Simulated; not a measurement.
# PtSe2 on HfS2: bands of a van der Waals stack, part 2 of 3

Wanted: the spectral function of PtSe2 on HfS2 in each sheet's zone.

DFT, PBEsol, plane-wave PAW, default files, scalar-relativistic (the session's first sound run).

So far, gap on the k-mesh (eV): step 2 (relaxing the atoms) 0.260.

### 3. Bands by sheet

The two sheets share one cell, so nothing needs unfolding; each state is weighed by the sheet it lies on.

input.yaml reads:

```yaml
crystal:
  lattice:
    - [3.68183209, 0.0, 0.0]
    - [-1.840916045, 3.1885601224, 0.0]
    - [0.0, 0.0, 22.5398062442]
  atoms:
    - { symbol: Se, position: [0.3333333333, 0.6666666667, 0.6792265685] }
    - { symbol: Pt, position: [0.0, 0.0, 0.6212391302] }
    - { symbol: Se, position: [0.6666666667, 0.3333333333, 0.5641153951] }
    - { symbol: S, position: [0.3333333333, 0.6666666667, 0.4480628715] }
    - { symbol: Hf, position: [0.0, 0.0, 0.3855582938] }
    - { symbol: S, position: [0.6666666667, 0.3333333333, 0.323612894] }
kpoints:
  mp_grid: { grid: [12, 12, 1] }
scf:
  occupations: { method: fermi_dirac, width: 0.02 }
  n_extra_bands: 9
hamiltonian:
  xc: pbesol
  pseudopotentials: { kind: paw }
output:
  forces: true
  write_potential: true
  volumetric_format: []
  efg: { contact_densities: true }
  dos:
    projected: true
    de: 0.05
    e_range: [-30, 12]
    method: { smearing: { sigma: 0.12, scheme: gaussian } }
  eigenstates:
    kpoints:
      - [0.33333333, 0.33333333, 0.0]
      - [0.31666667, 0.31666667, 0.0]
      - [0.3, 0.3, 0.0]
      - [0.28333333, 0.28333333, 0.0]
      - [0.26666667, 0.26666667, 0.0]
      - [0.25, 0.25, 0.0]
      # [... 40 more points ...]
      - [0.36666667, 0.26666667, 0.0]
      - [0.35, 0.3, 0.0]
    e_range: [-6.0, 4.0]
    unfold:
      supercell_matrix: [[1, 0, 0], [0, 1, 0], [0, 0, 1]]
      layers: { axis: 3, edges: [0.023051, 0.506087, 0.979788] }
efield:
  axis: 3
  dipole_correction: true
```

Run with:

```
> dft run input.yaml --threads 4 --pin off --max-ram 12288MiB --backend cpu --events-out ev --progress --plain --runs-dir out
```

Numbers of over 12 decimals in the logs are rounded to 6 here.

The program printed:

```text
[...]
Hf, Pt: output.efg is read without spin–orbit coupling, which moves field gradients at and beside such atoms by some per cent and up to a factor of two; PAW files take it under magnetization.noncollinear and magnetization.spin_orbit
[...]
Crystal: 6 atoms, lattice volume = 264.612 Å³
Basis set: ecut = 420 eV, 5163 PW (Γ), exchange–correlation on 50×50×320 points (8 copies of the dense FFT grid, shifted against one another)
Bands: 53, of which v1, the nominal top of the filled ones, is band 44 counted from 1 (43 counted from 0)
Symmetry: 6 space group operations
[...]
k-points: 19 of 144 (time reversal used)
[...]
SCF iter   1: F=—  HF=-40605.881257 eV  |F-HF|=—  |Δ(HF+E_count)|=         —  Δρ=3.72e-3  dr2=1.15e-1  ethr=1.77e-3  p=0.031 e·Å  D=2.13e-2 V/Å  ΔV_dip=-0.48 eV  dr2_dipole=2.70e-2  V_vac-E_F(+/−)=5.07/5.55 eV  ⟨swp⟩=8.4  Hψ=4088  notcnv=0  defer=2
[...]
SCF iter  10: F=-40605.855462 eV  HF=-40605.855462 eV  |F-HF|=6.77e-10  |Δ(HF+E_count)|=   7.04e-8  Δρ=3.02e-6  dr2=2.65e-8  ethr=1.14e-10  p=-0.008 e·Å  D=-5.68e-3 V/Å  ΔV_dip=0.13 eV  dr2_dipole=2.52e-10  V_vac-E_F(+/−)=5.36/5.23 eV  ⟨swp⟩=19.6  Hψ=7967  notcnv=0
SCF 1 converged in 10 iterations: F = -40605.855462 eV  dr2 = 2.65e-8
[...]
NSCF: frozen V_eff on 48 k-points
efield: sawtooth ramp at fractional position 0.9514 (kept from the solve that this one continues, or follows in the run), width 0.1000; the density the first Hamiltonian is built on has a dipole p = -0.008 e·Å; the dipole correction subtracts the counter field D = -5.68e-3 V/Å, which shifts the + side's vacuum level by +0.13 eV against the − side's; the planar-averaged density in the ramp window peaks in size at 8.5e-6 e/Å³
SCF converged after 10 iterations
Free energy (F): -40605.855462 eV
[...]
Internal energy: -40605.855427 eV  (E = F + TS)
E sigma→0 (E₀):  -40605.855444 eV
Entropy (-TS):   -0.000036 eV (-0.006 meV/atom)
Fermi energy:    2.674911 eV
Dipole field:    D = -0.005662 V/Å  (p = -0.008280 e·Å, saw-weighted, corrected)
Work function:   Φ+ = 5.3565 eV   Φ− = 5.2289 eV
[...]
--- Forces (eV/Å), atoms counted from 1 ---
  atom   1  Se     0.00000000     0.00000000     0.06859348
  atom   2  Pt    -0.00000000    -0.00000000     0.09268209
  atom   3  Se    -0.00000000    -0.00000000     0.02912210
  atom   4  S      0.00000000     0.00000000    -0.04221828
  atom   5  Hf    -0.00000000    -0.00000000    -0.07663213
  atom   6  S      0.00000000    -0.00000000    -0.07158183
  max |Σ_I F_I| component: 3.46e-5 eV/Å
--- PAW observables at the nuclei: V_zz in 10²¹ V/m², potentials from the cell's mean, atoms counted from 1 ---
  atom   1  Se V_zz =    -9.449614   η = 0.0000   by run symmetry: allowed
            electrostatic potential = -4703.796462 V   contact ρ = 262405.593834 e/Å³
  atom   2  Pt V_zz =    +9.207448   η = 0.0000   by run symmetry: allowed
            electrostatic potential = -16103.292054 V   contact ρ = 12069406.762978 e/Å³
  atom   3  Se V_zz =    -8.460983   η = 0.0000   by run symmetry: allowed
            electrostatic potential = -4703.708975 V   contact ρ = 262406.914774 e/Å³
  atom   4  S  V_zz =    -0.354629   η = 0.0000   by run symmetry: allowed
            electrostatic potential = -1628.036525 V   contact ρ = 19700.919948 e/Å³
  atom   5  Hf V_zz =    -0.267216   η = 0.0000   by run symmetry: allowed
            electrostatic potential = -14165.515385 V   contact ρ = 7519047.620840 e/Å³
  atom   6  S  V_zz =    -1.134260   η = 0.0000   by run symmetry: allowed
            electrostatic potential = -1628.160348 V   contact ρ = 19700.293285 e/Å³
--- Band table (eV; the first three rows and the last of 19) ---
  k-point 0: bands = [... 40 lower, 1.3612, 2.2390, 2.2757, 2.2757, 3.4374, 3.4374, 4.3312, 5.3616, ... 5 higher]
  k-point 1: bands = [... 40 lower, 1.1634, 2.0613, 2.2822, 2.5110, 3.4811, 3.6867, 4.5179, 4.8442, ... 5 higher]
  k-point 2: bands = [... 40 lower, 0.9212, 2.0641, 2.2104, 2.4581, 3.3678, 4.0405, 4.2013, 4.9620, ... 5 higher]
  k-point 18: bands = [... 40 lower, -0.2748, 0.1172, 1.3022, 1.3249, 4.0474, 4.0486, 4.1675, 5.1222, ... 5 higher]
```

Elapsed: 30 s, on 4 threads of Arm Neoverse V1, shared host; peak memory 1 GiB; 1.9 min of CPU time.

Numbers from this step:

| Property | Result |
| --- | --- |
| free energy | -40605.8555 eV |
| zero of energy | valence-band maximum |
| share of occupied states in no projected shell | 0.0065 of the occupied states in the window |
| upper vacuum level less the lowest empty level (Kohn–Sham affinity) | 5.234 eV |
| ionisation potential, lower face | 5.366 eV |

A(k,E), total over k along the path and E. Zero: valence-band maximum.

Values in eV⁻¹, 12 rows by 16 columns, each cell a mean:
```
2.6 2.5 1.0 0.4 1.9 2.6 2.2 2.5 2.6 3.0 3.1 3.3 3.8 3.9 2.6 2.6
3.1 2.6 3.2 3.6 2.4 1.6 1.4 1.5 2.2 1.2 1.3 1.1 0.4 1.1 2.6 3.2
1.0 1.5 1.5 1.9 2.6 2.7 2.7 2.6 1.9 1.5 0.3 0.1 0.1 0.5 1.4 1.0
0.1 0.1 0.1 0.2 0.3 0.6 0.4 0.5 0.6 1.2 1.4 1.3 1.3 1.0 0.1 0.1
0.1 0.4 1.4 1.7 3.6 3.5 3.8 3.6 3.7 2.8 0.9 0.1 0.1 0.1 0.1 0.1
2.1 1.1 0.8 2.4 0.5 0.6 2.7 1.5 0.3 1.4 2.4 1.5 0.5 1.0 1.6 2.3
0.7 1.6 3.0 1.6 2.1 3.9 1.9 3.4 3.2 2.2 2.2 2.1 2.3 1.9 1.3 0.5
2.6 3.9 2.1 2.4 2.7 1.2 1.1 0.9 2.0 1.9 3.0 4.7 6.4 4.9 3.7 2.5
4.3 3.0 2.8 1.9 1.3 2.3 2.8 2.6 1.8 2.3 2.7 3.1 2.3 3.8 3.4 4.4
2.8 3.9 3.8 3.8 4.1 3.1 2.7 2.9 3.4 3.1 2.8 2.6 2.7 2.5 4.0 2.9
3.1 2.3 3.1 3.1 2.5 1.6 1.2 1.4 2.1 2.9 2.1 2.0 2.6 2.6 2.7 3.1
3.7 3.5 3.0 3.0 2.8 2.5 2.4 2.4 2.6 2.8 3.6 2.7 1.4 1.5 2.5 3.6
```
Columns: k along the path (Å⁻¹) from 0 to 2.69; rows upwards: E (eV) from -5.56 to 2.80.

A(k,E), top over k along the path and E. Zero: valence-band maximum.

Values in eV⁻¹, 12 rows by 16 columns, each cell a mean:
```
0.2 0.3 0.3 0.1 0.7 1.9 2.1 2.2 1.4 1.3 1.3 1.5 2.3 1.6 0.3 0.2
1.9 1.4 1.6 2.1 1.7 0.7 0.1 0.3 1.0 0.3 1.1 1.0 0.3 1.0 2.2 2.0
0.5 0.9 0.7 0.5 0.4 0.1 0.0 0.1 0.4 1.0 0.2 0.0 0.0 0.1 0.3 0.5
0.0 0.0 0.1 0.1 0.2 0.4 0.2 0.3 0.3 0.2 0.1 0.1 0.1 0.1 0.0 0.0
0.1 0.4 1.3 1.5 3.3 3.2 3.3 3.2 3.4 2.5 0.7 0.1 0.0 0.0 0.1 0.1
2.0 1.0 0.7 2.2 0.4 0.2 0.4 0.3 0.2 1.2 2.2 1.2 0.4 0.8 1.5 2.2
0.6 1.4 2.0 0.4 0.3 1.2 1.1 1.3 0.7 0.3 1.1 1.6 1.7 1.7 1.2 0.4
1.3 2.4 1.5 1.3 1.3 0.5 0.4 0.3 1.0 1.3 1.4 2.5 4.3 2.9 2.2 1.3
1.7 0.6 0.4 0.3 0.4 2.2 2.6 2.5 1.4 1.0 1.5 1.6 0.8 1.5 1.0 1.8
2.3 2.3 2.0 2.2 2.4 0.6 0.2 0.3 1.4 1.2 0.7 0.8 0.7 1.1 2.3 2.4
0.4 0.9 1.6 1.0 0.5 0.4 0.4 0.4 0.4 1.1 1.2 1.3 2.0 1.8 1.5 0.5
2.5 2.1 2.0 2.7 2.6 2.3 2.1 2.2 2.4 2.5 2.5 2.0 1.4 1.3 1.5 2.5
```
Columns: k along the path (Å⁻¹) from 0 to 2.69; rows upwards: E (eV) from -5.56 to 2.80.

A(k,E), bottom over k along the path and E. Zero: valence-band maximum.

Ten even steps from '_' (0.0 eV⁻¹) to '@' (4.4 eV⁻¹), each cell a mean:
```
%%##==--..____::==..____________--==++++++**++++**@@%%####%%
__::====::..______--::______..==::::==::..____________::..__
__......::::::..____--======--..----__________________....__
++====----==++++==..________..==::____________________..--++
____....::--====**%%@@**==****::____________________----..__
______________________--**==::--====::____________==::______
____________________________________::============..________
________________......______....____________________________
________________________..__________________________________
____________________________________________________________
____________________..##@@##::______________________________
__________..--====**##==__--####++==--..______....__________
______..----..__====++::..::==----======::::....____________
..::====..__..==..--__..::..__--____::==******++++------::..
**++::____::==..==..____________::______..::::----++====****
####%%%%##++====..______________::--____....::::::--==****##
......::====::..::..__________..::++@@%%##############::....
__..==**--::====--++%%@@@@@@%%++--::....------====::::==..__
::==--__..::--======::______::======----::::..____....::==::
##++======****====----::....----====++::..__....::::::==++##
++==--====..__________..::..________..--::..____________--++
__..::..______________________________..--::________..==::__
```
Columns: k along the path (Å⁻¹) from 0 to 2.69; rows upwards: E (eV) from -5.56 to 2.80.

Peaks of A(k,E) at the labelled points: for each region the eleven nearest the zero at most, each over 6 % of that point's highest, and the highest may be left out; weight and spread sum the levels within three half widths or 0.3 eV, so near peaks share levels. Peaks of the spectral function, the first 40 of 83 rows:

```
point  weight on  E (eV)  A (1/eV)  weight near the peak  rms spread of levels (eV)
    K      total   -3.82     7.289                     2                      0.068
    K      total   -3.68      7.28                     2                      0.068
    K      total   -3.02     12.81                     4                      0.093
    K      total   -2.88     10.04                     4                      0.093
    K      total   -2.82      9.47                     4                      0.093
    K      total   -2.42     6.674                     1                          0
    K      total   -1.22     12.15                     2                      0.011
    K      total    1.52     13.58                     3                      0.056
    K      total    1.62     8.311                     3                      0.056
    K      total     2.6     8.214                     2                      0.041
    K      total    2.66     8.248                     2                      0.041
    K        top   -5.36     7.076                 1.933                      0.066
    K        top    -4.8     1.522                 0.251                      0.031
    K        top   -3.82     6.976                 1.781                      0.068
    K        top   -3.68     5.792                 1.781                      0.068
    K        top   -3.02     3.576                 1.492                      0.072
    K        top   -2.88     6.698                 1.492                      0.072
    K        top   -2.42     4.238                 0.645                          0
    K        top   -1.22     11.68                 1.926                      0.011
    K        top    1.52     6.821                 1.778                      0.059
    K        top    1.62     6.071                 1.778                      0.059
    K        top    2.66     0.949                 0.161                      0.025
    K     bottom   -4.86     7.525                 1.749                       0.04
    K     bottom    -4.8     7.023                 1.749                       0.04
    K     bottom    -4.5     6.353                 1.781                      0.151
    K     bottom   -3.68     1.488                 0.219                      0.021
    K     bottom   -3.02     9.231                 2.508                      0.104
    K     bottom   -2.82      6.61                 2.508                      0.104
    K     bottom   -2.42     2.436                 0.355                          0
    K     bottom    1.52     6.755                 1.222                      0.042
    K     bottom     2.6     7.765                 1.839                      0.041
    K     bottom    2.66     7.299                 1.839                      0.041
    Γ      total   -4.86     6.458                     1                          0
    Γ      total   -3.86      12.7                     2                          0
    Γ      total   -3.24     12.72                     2                          0
    Γ      total   -2.18     6.424                     1                          0
    Γ      total    -1.4     6.924                     3                       0.11
    Γ      total   -1.18     12.93                     3                       0.11
    Γ      total   -0.26     17.02                     3                      0.017
    Γ      total     0.9     12.78                     2                          0
```

The DOS has structure finer than the step of the table below, so its rows give means over 0.5 eV, whole bins alone (the curve runs from -16.3 to 4.36 eV). Peaks (eV: height): total -12.84: 52.8, -2.54: 10.3; Hf 4f -12.84: 46.9; S 3p -4.54: 2.84, -3.64: 3.28, -3.34: 3.60, -2.44: 3.00; Pt 5d -5.34: 3.54, -3.94: 2.68, -2.54: 4.97, 2.16: 1.27; Se 4p -5.34: 2.81, -1.64: 2.16, -0.44: 2.78, 2.16: 2.88.

* holds the states left over by the projection beside any projected weight of its own, shared among the starred shells. DOS against E, zero at the valence-band maximum; means over each step; 7 of 12 lines; values in states/eV/cell:

```
E (eV)    total    Hf 4f     S 3p    Pt 5d    Se 4p    Hf 5d     S 3s
 -15.0  0.00269        0   5.4e-6   1.4e-5   6.9e-5        0   8.3e-5
 -14.5    0.441   1.5e-4  0.00101  0.00227   0.0137   2.9e-4   0.0142
 -14.0    0.980  0.00282  0.00601  0.00637   0.0330  0.00339    0.161
 -13.5     2.16    0.158   0.0206   0.0319   0.0526   0.0206    0.629
 -13.0     28.8     23.6   0.0518    0.258   0.0616    0.265     1.75
 -12.5     9.98     3.89   0.0400    0.228   0.0333    0.489     2.73
 -12.0     1.61    0.294  0.00826  0.00671  0.00527   0.0939     1.08
 -11.5        0        0        0        0        0        0   1.3e-5
 -11.0        0        0        0        0        0        0        0
 -10.5        0        0        0        0        0        0        0
 -10.0        0        0        0        0        0        0        0
  -9.5        0        0        0        0        0        0        0
  -9.0        0        0        0        0        0        0        0
  -8.5        0        0        0        0        0        0        0
  -8.0        0        0        0        0        0        0        0
  -7.5        0        0        0        0        0        0        0
  -7.0   0.0239        0   3.5e-4  0.00581   0.0127   7.7e-5   2.2e-5
  -6.5    0.856        0   0.0137    0.208    0.457  0.00315   5.2e-4
  -6.0     2.40   1.5e-4    0.296    0.629     1.00    0.106  0.00973
  -5.5     6.13   7.3e-4    0.969     2.43     2.02    0.307   0.0354
  -5.0     4.72   8.8e-4    0.992     1.57     1.41    0.278   0.0643
  -4.5     5.42  0.00115     2.15     1.07     1.06    0.643    0.126
  -4.0     6.38   9.6e-4     1.99     1.93     1.35    0.756   0.0377
  -3.5     7.42  0.00216     3.13     2.04    0.712     1.24   0.0578
  -3.0     4.15  0.00231     2.12    0.994    0.321    0.485   0.0840
  -2.5     7.58  0.00447     2.62     3.07     1.10    0.296   0.0501
  -2.0     3.67  0.00372     1.87    0.627    0.804    0.178   0.0211
  -1.5     4.49  0.00325     1.48    0.909     1.84   0.0858   0.0122
  -1.0     2.61   3.4e-4    0.171    0.736     1.58   0.0352  0.00754
  -0.5     3.04   1.5e-4   0.0823    0.540     2.30   0.0451  0.00712
   0.0     1.21   1.8e-4    0.111    0.114    0.836    0.105   0.0103
   0.5     1.30   1.8e-4    0.248   0.0104   0.0223    0.881   0.0278
   1.0     2.46   5.1e-4    0.332    0.105    0.203     1.65   0.0210
   1.5     3.68   4.6e-4    0.240    0.692     1.38     1.10   0.0216
   2.0     4.75   4.8e-4    0.316    0.989     2.17    0.944   0.0201
   2.5     4.68   7.3e-4    0.529    0.474     1.20     2.22   0.0109
   3.0     3.03   3.6e-4    0.302   0.0461    0.122     2.36  0.00574
   3.5   0.0187        0  0.00413   2.6e-5   2.0e-4  0.00988  0.00101
   4.0     1.57   1.3e-4    0.380  0.00268   0.0197    0.758   0.0825
```

This run's widths, added to any smearing of the DOS itself: Gaussian 0.6 eV, Lorentzian 0.1 eV plus 0.03 an eV of depth. Intensity against binding energy, zero at the valence-band maximum; values in % of the maximum within 13 eV:

```
binding energy (eV)  21.2 eV  40.8 eV  1253.6 eV  1486.7 eV  8047.8 eV
                 -1     1.18    0.910      0.140      0.158      0.530
                  0     19.7     10.2       1.43       1.69       6.91
                  1     47.5     35.6       3.60       4.30       18.8
                  2     58.6     49.4       4.62       5.50       24.1
                  3     78.6     75.3       6.19       7.45       33.9
                  4     92.2     80.4       7.06       8.49       38.8
                  5     80.8     74.7       6.48       7.80       36.3
                  6     42.5     38.1       3.54       4.25       19.8
                  7     5.52     4.76      0.726      0.817       2.90
                  8     1.36     1.29      0.532      0.556       1.10
                  9    0.728    0.778      0.736      0.751       1.10
                 10    0.467    0.653       1.29       1.30       1.66
                 11    0.328    0.909       3.13       3.15       3.86
                 12        -     4.86       19.0       19.2       26.0
                 13        -     14.0       94.8       94.8       93.8
                 14        -     2.40       10.1       10.3       16.9
                 15        -    0.614       2.43       2.46       3.85
                 16        -    0.287       1.07       1.08       1.38
```

Maxima picked by a test of local sharpness, so broad peaks and shoulders can be missing; peaks within 0.45 eV of a curve's cut are left out. Valence peaks, by row:

```
photon energy (eV)  binding energy (eV)  height (% of the maximum within 13 eV)  main shell  its share (%)
              21.2                5.313                                   89.87       Pt 5d          64.71
              21.2                3.713                                     100       Pt 5d          56.62
              21.2                2.563                                   95.36       Pt 5d          70.78
              21.2                1.563                                   54.52       Pt 5d          47.31
              40.8                12.81                                   15.55       Pt 5d          52.95
              40.8                5.313                                   87.24       Pt 5d          94.15
              40.8                3.713                                   87.78       Pt 5d           91.1
              40.8                2.563                                     100       Pt 5d          95.32
              1254                12.86                                     100       Hf 4f          95.63
              1254                5.313                                    7.26       Pt 5d           68.8
              1254                3.713                                    7.58       Pt 5d          64.14
              1254                2.563                                   7.778       Pt 5d          74.52
              1487                12.86                                     100       Hf 4f          94.69
              1487                5.313                                   8.767       Pt 5d           70.4
              1487                3.713                                   9.129       Pt 5d          65.82
              1487                2.563                                   9.394       Pt 5d          76.25
              8048                12.86                                     100       Hf 4f          59.23
              8048                5.313                                   41.06       Pt 5d          74.64
              8048                3.713                                   41.64       Pt 5d          71.65
              8048                2.563                                   43.77       Pt 5d          81.26
```

[end of part 2 of 3]

[Logs are printed without paths, hosts, clocks, repeated set-up lines and the standing remarks that a program may print on its own settings, such as how far it seeks lower states.]

[Hosts, paths, dates, database ids (printed as entryN), source tags and the programs' standing remarks are cut or masked in the printed files.]

[Maps of the electrostatic potential energy from the program leave out the sawtooth potential of an applied field or a dipole correction, so their vacuum need not be flat; work functions include it.]
